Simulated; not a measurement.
# Offsets and T(E) for CdS/MgS, part 2 of 2

Wanted: offsets, T(E) and decay with thickness for CdS/MgS. The lead is CdS zinc blende(111) and the layer set into it MgS zinc blende(111), on a common net of side 4.2 Å (+0.0 % and +4.2 % against typed lattice constants near PBE's). Layer spacings come from each crystal relaxed along the normal on that net, and the joins take bond lengths estimated from both crystals. The first steps treat the bulk crystals alone. PBEsol has lattice constants of its own, so the true strain differs.

PBEsol DFT, plane waves, PAW files (the session's first sound run).

So far, slowest decay in the lead, at its filling level (Å⁻¹): step 6 (T(E) of the stack, stack CdS 10 / MgS 2, barrier thickness …) 0.078.

### 8. T(E) of the stack, stack CdS 10 / MgS 6, barrier thickness 9.41 Å

System of this step: CdS (10) / MgS (6). The cell holds 16 atoms: 8 S, 5 Cd and 3 Mg. Its edges and angles: a = 4.200 Å, b = 4.200 Å, c = 26.015 Å, α = 85.4°, β = 94.6°, γ = 120.0°. Regions: 0: CdS, 10 atoms (5 S and 5 Cd); 1: MgS, 6 atoms (3 S and 3 Mg). The structure's axis is c.

Input file input.yaml:

```yaml
crystal:
  lattice:
    - [4.2, 0.0, 0.0]
    - [-2.1, 3.6373066959, 0.0]
    - [-2.1, 1.2124355653, 25.9013022462]
  atoms:
    - { symbol: S, position: [0.0, 0.0, 0.0] }
    - { symbol: Cd, position: [0.3432693375, 0.6567306625, 0.0298080124] }
    - { symbol: S, position: [0.3758428612, 0.6241571388, 0.1275285835] }
    - { symbol: Cd, position: [0.7191121986, 0.2808878014, 0.1573365959] }
    - { symbol: S, position: [0.7516857223, 0.2483142777, 0.255057167] }
    - { symbol: Cd, position: [0.0949550598, -0.0949550598, 0.2848651794] }
    - { symbol: S, position: [0.1275285835, -0.1275285835, 0.3825857504] }
    - { symbol: Cd, position: [0.470797921, 0.529202079, 0.4123937629] }
    - { symbol: S, position: [0.5033714446, 0.4966285554, 0.5101143339] }
    - { symbol: Cd, position: [0.8466407821, 0.1533592179, 0.5399223464] }
    - { symbol: S, position: [0.8789247358, 0.1210752642, 0.6367742074] }
    - { symbol: Mg, position: [0.2209116645, -0.2209116645, 0.6627349935] }
    - { symbol: S, position: [0.2525199672, -0.2525199672, 0.7575599016] }
    - { symbol: Mg, position: [0.5945068959, 0.4054931041, 0.7835206877] }
    - { symbol: S, position: [0.6261151986, 0.3738848014, 0.8783455958] }
    - { symbol: Mg, position: [0.9681021273, 0.0318978727, 0.9043063819] }
kpoints:
  mp_grid: { grid: [8, 8, 1] }
scf:
  occupations: { method: fermi_dirac, width: 0.02585 }
  max_iter: 120
hamiltonian:
  xc: pbesol
output:
  eigenvalues: true
  transmission:
    leads: [[4, 6]]
    kpoints: [[0.0, 0.0]]
    e_range: [-1.94, 2.46]
    de: 0.06
  write_potential: true
  write_density: true
  volumetric_format: npy
```

Command:

```
dft run input.yaml --threads 4 --pin off --max-ram 10240MiB --backend cpu --events-out ev --progress --plain --runs-dir out
```

Run time: 28 s. Hardware: 4 threads of Arm Neoverse V2, shared host; peak memory 1.4 GiB.

At the listed wavevectors the lead's channels close after -0.50 eV and open again at +0.40 eV (grid energies). At +0.60 eV, 0.2 eV over the upper of these grid energies, the mean transmission is 0.079, and at -0.70 eV it is 0.15. In the worse lead the potential repeats within 45 meV, which the program flags as too much for a lead, so a field runs through the lead, as a polar stacking gives, or the lead is short.

### 9. Transmission through the layer, stack CdS 10 / MgS 8, barrier thickness 12.54 Å

System of this step: CdS (10) / MgS (8). The cell holds 18 atoms: 9 S, 5 Cd and 4 Mg. Its edges and angles: a = 4.200 Å, b = 4.200 Å, c = 29.030 Å, α = 90.0°, β = 90.0°, γ = 120.0°. Regions: 0: CdS, 10 atoms (5 S and 5 Cd); 1: MgS, 8 atoms (4 S and 4 Mg). The structure's axis is c.

Input file input.yaml:

```yaml
crystal:
  lattice:
    - [4.2, 0.0, 0.0]
    - [-2.1, 3.6373066959, 0.0]
    - [0.0, 0.0, 29.0298090186]
  atoms:
    - { symbol: S, position: [0.0, 0.0, 0.0] }
    - { symbol: Cd, position: [0.3333333333, 0.6666666667, 0.0265956396] }
    - { symbol: S, position: [0.3333333333, 0.6666666667, 0.1137849851] }
    - { symbol: Cd, position: [0.6666666667, 0.3333333333, 0.1403806247] }
    - { symbol: S, position: [0.6666666667, 0.3333333333, 0.2275699701] }
    - { symbol: Cd, position: [0.0, 0.0, 0.2541656098] }
    - { symbol: S, position: [0.0, 0.0, 0.3413549552] }
    - { symbol: Cd, position: [0.3333333333, 0.6666666667, 0.3679505949] }
    - { symbol: S, position: [0.3333333333, 0.6666666667, 0.4551399403] }
    - { symbol: Cd, position: [0.6666666667, 0.3333333333, 0.4817355799] }
    - { symbol: S, position: [0.6666666667, 0.3333333333, 0.5681498351] }
    - { symbol: Mg, position: [0.0, 0.0, 0.5913128593] }
    - { symbol: S, position: [0.0, 0.0, 0.6759186038] }
    - { symbol: Mg, position: [0.3333333333, 0.6666666667, 0.699081628] }
    - { symbol: S, position: [0.3333333333, 0.6666666667, 0.7836873724] }
    - { symbol: Mg, position: [0.6666666667, 0.3333333333, 0.8068503967] }
    - { symbol: S, position: [0.6666666667, 0.3333333333, 0.8914561411] }
    - { symbol: Mg, position: [0.0, 0.0, 0.9146191653] }
kpoints:
  mp_grid: { grid: [8, 8, 1] }
scf:
  occupations: { method: fermi_dirac, width: 0.02585 }
  max_iter: 120
hamiltonian:
  xc: pbesol
output:
  eigenvalues: true
  dos: { projected: true, e_range: [-5, 7], de: 0.05 }
  transmission:
    leads: [[4, 6]]
    kpoints: [[0.0, 0.0]]
    e_range: [-1.94, 2.46]
    de: 0.06
  write_potential: true
  write_density: true
  volumetric_format: npy
checkpoint:
  write: b8.run
  compress: false
  write_wavefunctions: false
```

Wall time 19 s (4 threads); peak memory 1.4 GiB.

At the listed wavevectors the lead's channels close after -0.56 eV and open again at +0.40 eV (grid energies). At +0.60 eV, 0.2 eV over the upper of these grid energies, the mean transmission is 0.025, and at -0.76 eV it is 0.068. In the worse lead the potential repeats within 54 meV, which the program flags as too much for a lead, so a field runs through the lead, as a polar stacking gives, or the lead is short.

### 10. The series together

Times are for 4 threads of Arm Neoverse V2, shared host. The runs compared:

```tsv
no.	barrier thickness (Å)	potential step in the lower lead (meV)	time	memory (GiB)
1	3.15	17.3	9.8 s	0.85
2	6.28	33.5	22 s	1.2
3	9.41	45.1	28 s	1.4
4	12.54	53.6	19 s	1.4
```

The runs together. Transmission, mean over the listed wavevectors against energy, zero at the Fermi level:

```tsv
energy (eV)	3.15	6.28	9.41	12.54
-1.94	0.718	0.625	0.846	0.965
-1.76	0.726	0.572	0.663	0.945
-1.58	0.734	0.529	0.503	0.636
-1.40	0.743	0.496	0.385	0.360
-1.22	0.920	0.477	0.303	0.209
-1.04	0.995	0.454	0.244	0.130
-0.86	0.949	0.424	0.197	0.0856
-0.74	0.869	0.394	0.167	0.0641
-0.56	0.670	0.271	0.0861	0.0257
-0.38	0	0	0	0
-0.20	0	0	0	0
-0.02	0	0	0	0
0.16	0	0	0	0
0.34	0	0	0	0
0.52	0.540	0.178	0.0568	0.0176
0.70	0.721	0.301	0.104	0.0332
0.88	0.786	0.377	0.145	0.0511
1.06	0.823	0.437	0.191	0.0768
1.24	0.849	0.488	0.244	0.117
1.36	0.863	0.518	0.285	0.157
1.54	0.880	0.552	0.350	0.246
1.72	0.894	0.565	0.406	0.369
1.90	0.909	0.524	0.399	0.459
2.02	0.917	0.352	0.178	0.159
2.08	0.852	0.0184	0.109	0.343
2.26	0	0	0	0
2.44	0	0	0	0
```

### 11. Band offsets

This step: Band offsets by the line-up of averaged potentials, PBEsol DFT, plane waves, PAW files.

The middles of both crystals in the thickest stack are taken as bulk-like. The averaged potential there ties each bulk run's band edges to one scale.

Input file align.yaml:

```yaml
offset:
  left: { bulk: { run: CdS.run }, window: [4.672, 10.17], period: 3.3032 }
  right: { bulk: { run: MgS.run }, window: [19.89, 24.069], period: 3.1285 }
  interface: { run: b8.run, axis: 3 }
```

Command:

```
dft align-bands align.yaml -- --threads 4 --pin off
```

Run time: 0.07 s. Hardware: 4 threads.

This step gave:

```
valence-band offset                            : -0.6716 eV
conduction-band offset                         : 1.108 eV
line-up of the mean potentials                 : -0.4236 eV
climb of the potential across the left window  : -0.08627 eV
climb of the potential across the right window : 0.1072 eV
```

The valence offset is -0.67 eV. The program warns that the averaged potential varies by up to 0.11 eV inside a window, over its limit of 0.03 eV, so these middles are not quite bulk-like. The climbs have opposite signs, a built-in field, so the offset depends on where the windows lie. By hand: the valence edge lies +1.152 eV from the mean potential in the first crystal and +0.904 eV in the second, and the means differ by -0.424 eV across the join, so the offset is (+0.904) − (+1.152) + (-0.424) = -0.672 eV.

### 12. The alignment as a diagram

This step: Band alignment, PBEsol DFT, plane waves, PAW files.

No new run: the edges on one scale.

Band alignment, in eV, zero at the valence edge of the left side:

```tsv
	conduction bottom	valence top
CdS (PBEsol)	0.88	0.00
MgS (PBEsol)	1.98	-0.67
```

### 13. Relaxation

This step: PBEsol DFT, plane waves, PAW files.

The stack is relaxed at a fixed cell, since the spacings at the joins were only estimated. The total length stays as laid. The atoms in the middle of the lead are held.

Changes to input.yaml since step 9:

```diff
@@ -27,3 +27,3 @@
 scf:
-  occupations: { method: fermi_dirac, width: 0.02585 }
+  occupations: { method: fixed }
   max_iter: 120
@@ -31,16 +31,7 @@
   xc: pbesol
+relax:
+  f_tol: 0.03
+  max_steps: 40
+  constraints: [{ sites: [2, 3, 4, 5, 6, 7] }]
 output:
-  eigenvalues: true
-  dos: { projected: true, e_range: [-5, 7], de: 0.05 }
-  transmission:
-    leads: [[4, 6]]
-    kpoints: [[0.0, 0.0]]
-    e_range: [-1.94, 2.46]
-    de: 0.06
-  write_potential: true
-  write_density: true
-  volumetric_format: npy
-checkpoint:
-  write: b8.run
-  compress: false
-  write_wavefunctions: false
+  forces: true
```

Command:

```
dft run input.yaml --threads 4 --pin off --max-ram 10240MiB --backend cpu --events-out ev --progress --plain --runs-dir out
```

It took 22 s on 4 threads; peak memory 1.3 GiB.

Step by step:

```tsv
step	energy less that of the first step (eV)	largest force component (eV/Å)
1	0.0000	0.2084
2	-0.0053	0.0394
3	-0.0055	0.0035
```

The run keeps the 6 symmetry operations that it works with, so distortions that break them were not tested.

The atoms that moved most (Å):

```tsv
atom	dx	dy	dz	length
S11	0.000	0.000	0.038	0.038
Mg16	0.000	0.000	0.035	0.035
S17	0.000	0.000	0.031	0.031
Mg14	0.000	0.000	0.031	0.031
Mg18	0.000	0.000	0.030	0.030
S15	0.000	0.000	0.027	0.027
Mg12	0.000	0.000	0.025	0.025
S13	0.000	0.000	0.022	0.022
```

Numbers from this step:

| Property | Result |
| --- | --- |
| free energy | -56549.8311 eV |
| Fermi energy | 5.157 eV |

The largest force component on a free atom ends at 0.0035 eV/Å.

### 14. T(E) with relaxed joins, stack CdS 10 / MgS 8, barrier thickness 12.54 Å

This step: PBEsol DFT, plane waves, PAW files; ballistic transmission by layer matching, the first crystal as both leads.

T(E) again on the relaxed positions.

Input file input.yaml:

```yaml
crystal:
  lattice:
    - [4.2, 0.0, 0.0]
    - [-2.1, 3.6373066959, 0.0]
    - [0.0, 0.0, 29.0298090186]
  atoms:
    - { symbol: S, position: [0.0, 0.0, 3.57337e-05] }
    - { symbol: Cd, position: [0.3333333333, 0.6666666667, 0.0265279643] }
    - { symbol: S, position: [0.3333333333, 0.6666666667, 0.1137849851] }
    - { symbol: Cd, position: [0.6666666667, 0.3333333333, 0.1403806247] }
    - { symbol: S, position: [0.6666666667, 0.3333333333, 0.2275699701] }
    - { symbol: Cd, position: [0.0, 0.0, 0.2541656098] }
    - { symbol: S, position: [0.0, 0.0, 0.3413549552] }
    - { symbol: Cd, position: [0.3333333333, 0.6666666667, 0.3679505949] }
    - { symbol: S, position: [0.3333333333, 0.6666666667, 0.455257433] }
    - { symbol: Cd, position: [0.6666666667, 0.3333333333, 0.4820540222] }
    - { symbol: S, position: [0.6666666667, 0.3333333333, 0.5694650813] }
    - { symbol: Mg, position: [0.0, 0.0, 0.5921619955] }
    - { symbol: S, position: [0.0, 0.0, 0.6766799369] }
    - { symbol: Mg, position: [0.3333333333, 0.6666666667, 0.7001367118] }
    - { symbol: S, position: [0.3333333333, 0.6666666667, 0.7846005238] }
    - { symbol: Mg, position: [0.6666666667, 0.3333333333, 0.8080720492] }
    - { symbol: S, position: [0.6666666667, 0.3333333333, 0.8925371668] }
    - { symbol: Mg, position: [0.0, 0.0, 0.9156618877] }
kpoints:
  mp_grid: { grid: [8, 8, 1] }
scf:
  occupations: { method: fermi_dirac, width: 0.02585 }
  max_iter: 120
hamiltonian:
  xc: pbesol
output:
  eigenvalues: true
  dos: null
  transmission:
    leads: [[4, 6]]
    kpoints: [[0.0, 0.0]]
    e_range: [-1.94, 2.46]
    de: 0.06
  write_potential: true
  write_density: true
  volumetric_format: npy
checkpoint:
  write: relaxed.run
  compress: false
  write_wavefunctions: false
```

Elapsed: 18 s, on 4 threads; peak memory 1.4 GiB.

This step gave:

- free energy: -56549.8312 eV
- Fermi energy: 5.826 eV
- potential step in the lower lead: 51 meV

One spin. The transmission, mean over the listed wavevectors by energy, zero at the Fermi level:

```tsv
energy (eV)	transmission, mean over the listed wavevectors
-1.94	0.917
-1.82	0.995
-1.76	0.995
-1.52	0.673
-1.34	0.394
-1.10	0.196
-0.92	0.124
-0.68	0.0649
-0.50	0
-0.26	0
-0.08	0
-0.02	0
0.16	0
0.34	0
0.58	0.0204
0.76	0.0336
1.00	0.0564
1.18	0.0833
1.42	0.145
1.60	0.220
1.84	0.340
1.90	0.349
2.02	0.142
2.26	0
2.44	0
```

At the listed wavevectors the lead's channels close after -0.56 eV and open again at +0.40 eV (grid energies). At +0.60 eV, 0.2 eV over the upper of these grid energies, the mean transmission is 0.022, and at -0.76 eV it is 0.083. In the worse lead the potential repeats within 51 meV, which the program flags as too much for a lead, so a field runs through the lead, as a polar stacking gives, or the lead is short.

### 15. Band offsets on the relaxed joins

This step: Band offsets by the line-up of averaged potentials, PBEsol DFT, plane waves, PAW files.

The spacings at the joins set the interface dipole, so the alignment is repeated on the relaxed stack.

Input file align.yaml:

```yaml
offset:
  left: { bulk: { run: CdS.run }, window: [4.672, 10.17], period: 3.3032 }
  right: { bulk: { run: MgS.run }, window: [19.89, 24.069], period: 3.1285 }
  interface: { run: relaxed.run, axis: 3 }
```

Command:

```
dft align-bands align.yaml -- --threads 4 --pin off
```

Wall time 0.07 s (4 threads).

Numbers from this step:

```
valence-band offset                            : -0.5841 eV
conduction-band offset                         : 1.195 eV
line-up of the mean potentials                 : -0.3361 eV
climb of the potential across the left window  : -0.07877 eV
climb of the potential across the right window : 0.07017 eV
```

The valence offset is -0.58 eV. The program warns that the averaged potential varies by up to 0.079 eV inside a window, over its limit of 0.03 eV, so these middles are not quite bulk-like. The climbs have opposite signs, a built-in field, so the offset depends on where the windows lie. By hand: the valence edge lies +1.152 eV from the mean potential in the first crystal and +0.904 eV in the second, and the means differ by -0.336 eV across the join, so the offset is (+0.904) − (+1.152) + (-0.336) = -0.584 eV.

### 16. The same cell, other settings: output.transmission.temperature = 77.0

This step: PBEsol DFT, plane waves, PAW files; ballistic transmission by layer matching, the first crystal as both leads; changed: output.transmission.temperature = 77.0.

System of this step: CdS (10) / MgS (2). The cell holds 12 atoms: 6 S, 5 Cd and 1 Mg. Its edges and angles: a = 4.200 Å, b = 4.200 Å, c = 19.644 Å, α = 90.0°, β = 90.0°, γ = 120.0°. Regions: 0: CdS, 10 atoms (5 S and 5 Cd); 1: MgS, 2 atoms (1 S and 1 Mg). The structure's axis is c.

This run repeats an earlier one, its twin (the barrier run, CdS 10 / MgS 2), with one setting changed (output.transmission.temperature; files written aside). It is meant to test how the leads' temperature enters. Where the input is shown as a difference, that is against the step before, not the twin.

Input file input.yaml:

```yaml
crystal:
  lattice:
    - [4.2, 0.0, 0.0]
    - [-2.1, 3.6373066959, 0.0]
    - [0.0, 0.0, 19.6442887014]
  atoms:
    - { symbol: S, position: [0.0, 0.0, 0.0] }
    - { symbol: Cd, position: [0.3333333333, 0.6666666667, 0.0393023311] }
    - { symbol: S, position: [0.3333333333, 0.6666666667, 0.1681484342] }
    - { symbol: Cd, position: [0.6666666667, 0.3333333333, 0.2074507653] }
    - { symbol: S, position: [0.6666666667, 0.3333333333, 0.3362968684] }
    - { symbol: Cd, position: [0.0, 0.0, 0.3755991995] }
    - { symbol: S, position: [0.0, 0.0, 0.5044453026] }
    - { symbol: Cd, position: [0.3333333333, 0.6666666667, 0.5437476337] }
    - { symbol: S, position: [0.3333333333, 0.6666666667, 0.6725937367] }
    - { symbol: Cd, position: [0.6666666667, 0.3333333333, 0.7118960679] }
    - { symbol: S, position: [0.6666666667, 0.3333333333, 0.8395967631] }
    - { symbol: Mg, position: [0.0, 0.0, 0.8738264662] }
kpoints:
  mp_grid: { grid: [8, 8, 1] }
scf:
  occupations: { method: fermi_dirac, width: 0.02585 }
  max_iter: 120
hamiltonian:
  xc: pbesol
output:
  eigenvalues: true
  transmission:
    leads: [[4, 6]]
    kpoints: [[0.0, 0.0]]
    e_range: [-1.94, 2.46]
    de: 0.06
    temperature: 77.0
  write_potential: true
  write_density: true
  volumetric_format: npy
```

Command:

```
dft run input.yaml --threads 4 --pin off --max-ram 10240MiB --backend cpu --events-out ev --progress --plain --runs-dir out
```

It took 9.6 s on 4 threads; peak memory 0.85 GiB.

Numbers from this step:

* free energy: -48150.7496 eV
* Fermi energy: 6.628 eV
* potential step in the lower lead: 17.3 meV

One spin. The transmission, mean over the listed wavevectors by energy, zero at the Fermi level:

energy (eV), transmission, mean over the listed wavevectors and a bar:
```
    -1.94      0.718 ######################
    -1.82      0.723 ######################
    -1.70      0.728 ######################
    -1.58      0.734 ######################
    -1.46      0.740 ######################
    -1.34      0.771 #######################
    -1.22      0.920 ############################
    -1.10      0.987 ##############################
    -1.04      0.995 ##############################
    -0.98      0.990 ##############################
    -0.86      0.949 #############################
    -0.74      0.869 ##########################
    -0.62      0.752 #######################
    -0.50      0.527 ################
    -0.38      0.000 
    -0.26      0.000 
    -0.14      0.000 
    -0.02      0.000 
     0.10      0.000 
     0.22      0.000 
     0.28      0.000 
     0.40      0.000 
     0.52      0.540 ################
     0.64      0.684 #####################
     0.76      0.748 #######################
     0.88      0.786 ########################
     1.00      0.812 ########################
     1.12      0.832 #########################
     1.24      0.849 ##########################
     1.36      0.863 ##########################
     1.48      0.874 ##########################
     1.60      0.885 ###########################
     1.72      0.894 ###########################
     1.84      0.904 ###########################
     1.96      0.915 ############################
     2.02      0.917 ############################
     2.08      0.852 ##########################
     2.20      0.000 
     2.32      0.000 
     2.44      0.000
```

The temperature enters the conductance and not T(E) itself. No conductance was computed here for it to change.

### 17. Results

```
valence-band offset (barrier less lead)    : -0.672 eV
conduction-band offset (barrier less lead) : 1.11 eV
valence-band offset, relaxed joins         : -0.584 eV
conduction-band offset, relaxed joins      : 1.20 eV
```

**Reading.** On joins as laid the valence offset is -0.67 eV and the conduction offset +1.11 eV. The second crystal's gap straddles the lead's (type I), so it is a barrier for electrons and for holes. The averaged potential climbs by up to 0.11 eV across a window, a built-in field, so the offset depends on where it is read. The offsets join the lowest edges, whatever their valley, so carriers of one wavevector can meet a higher barrier. On relaxed joins the offsets are -0.58 and +1.20 eV, of the same type. A semilocal functional narrows gaps, and that error enters the offsets. The transmission is the mean over the listed wavevectors alone, without spin-orbit coupling.

[Logs are printed without paths, hosts, clocks, repeated set-up lines and the standing remarks that a program may print on its own settings, such as how far it seeks lower states.]

[Hosts, paths, dates, database ids (printed as entryN), source tags and the programs' standing remarks are cut or masked in the printed files.]
